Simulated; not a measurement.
Records of electronic-structure calculations.

```cif
data_ta5nb3c4s8
_symmetry_space_group_name_H-M 'Cm'
_symmetry_Int_Tables_number 8
_cell_length_a 11.3626
_cell_length_b 6.5602
_cell_length_c 8.7199
_cell_angle_alpha 90.000
_cell_angle_beta 90.000
_cell_angle_gamma 90.000
_cell_volume 649.99
loop_
_atom_site_label
_atom_site_type_symbol
_atom_site_symmetry_multiplicity
_atom_site_Wyckoff_symbol
_atom_site_fract_x
_atom_site_fract_y
_atom_site_fract_z
_atom_site_occupancy
Ta1 Ta 2 a 0.33322 0.50000 0.86127 1
Nb1 Nb 4 b 0.58409 0.74817 0.86574 1
Ta2 Ta 2 a 0.33235 0.00000 0.86347 1
Ta3 Ta 4 b 0.41717 0.74990 0.13733 1
Ta4 Ta 2 a 0.66605 0.00000 0.13510 1
Nb2 Nb 2 a 0.66580 0.50000 0.13298 1
S1 S 2 a 0.33282 0.50000 0.32040 1
S2 S 4 b 0.58353 0.75094 0.31996 1
S3 S 2 a 0.33340 0.00000 0.32005 1
S4 S 4 b 0.41639 0.75077 0.67960 1
S5 S 2 a 0.66665 0.00000 0.67970 1
S6 S 2 a 0.66733 0.50000 0.67893 1
C1 C 4 b 0.25281 0.74735 0.99965 1
C2 C 2 a 0.49822 0.00000 0.00248 1
C3 C 2 a 0.49618 0.50000 0.00106 1
_calc_subject 'Ta5Nb3C4S8 (Ta on 62 % of the Nb sites, one arrangement): unfolded bands'
_calc_method 'DFT, r2SCAN, plane-wave PAW, default files, scalar-relativistic'
_calc_program 'unnamed code'
_calc_settings_of_one_run 'cutoff 500 eV, 6×6×4 k-mesh, Fermi-Dirac occupations, smearing width 0.05 eV, photon energies (21.2, 60, 1486.7, 9251.7) eV, gaussian fwhm 0.6 eV, lorentzian fwhm at zero 0.2 eV, lorentzian slope 0.05 eV per eV, sample temperature 77 K, light linear, emission gaussian fwhm 0.2 eV, DOS method Gaussian, spectral half width 0.15 eV, supercell matrix ([2, 0, 0], [0, 2, 0], [0, 0, 1]), paw'
_calc_cost '3 runs, 12 min in all on 4 threads of Arm Neoverse V1, shared host (the runs of this entry)'
_calc_notes 'The structure was built from a prototype and need not be the compound’s stable phase. The program’s warnings: gradients without spin orbit. The run has no spin polarisation and ends without a clear gap; magnetic or distorted states weren’t searched for. Spin–orbit coupling is left out, which matters for the heavy atoms here.'
_calc_least_gap_of_the_main_run_on_its_meshes_and_path 'under 0.05 eV or none'
_calc_weight_of_the_stored_levels_near_the_edges_6_ev_each_way_at_most_held_by_levels_of_under_half_a_state '27 %, in 20.2 levels a point'
_calc_strongest_listed_peak_within_13_ev_of_the_zero_at_1486p7_ev '4.8 eV binding, mostly Ta 5d'
_calc_strongest_listed_peak_within_13_ev_of_the_zero_at_21p2_ev '4.8 eV binding, led by C 2p'
_calc_nb_4d_centre_of_the_filled_part '-4.62 eV (4.0 states an atom)'
```

[Logs are printed without paths, hosts, clocks, repeated set-up lines and the standing remarks that a program may print on its own settings, such as how far it seeks lower states.]

[Hosts, paths, dates, database ids (printed as entryN), source tags and the programs' standing remarks are cut or masked in the printed files.]

[Maps of the electrostatic potential energy from the program leave out the sawtooth potential of an applied field or a dipole correction, so their vacuum need not be flat; work functions include it.]
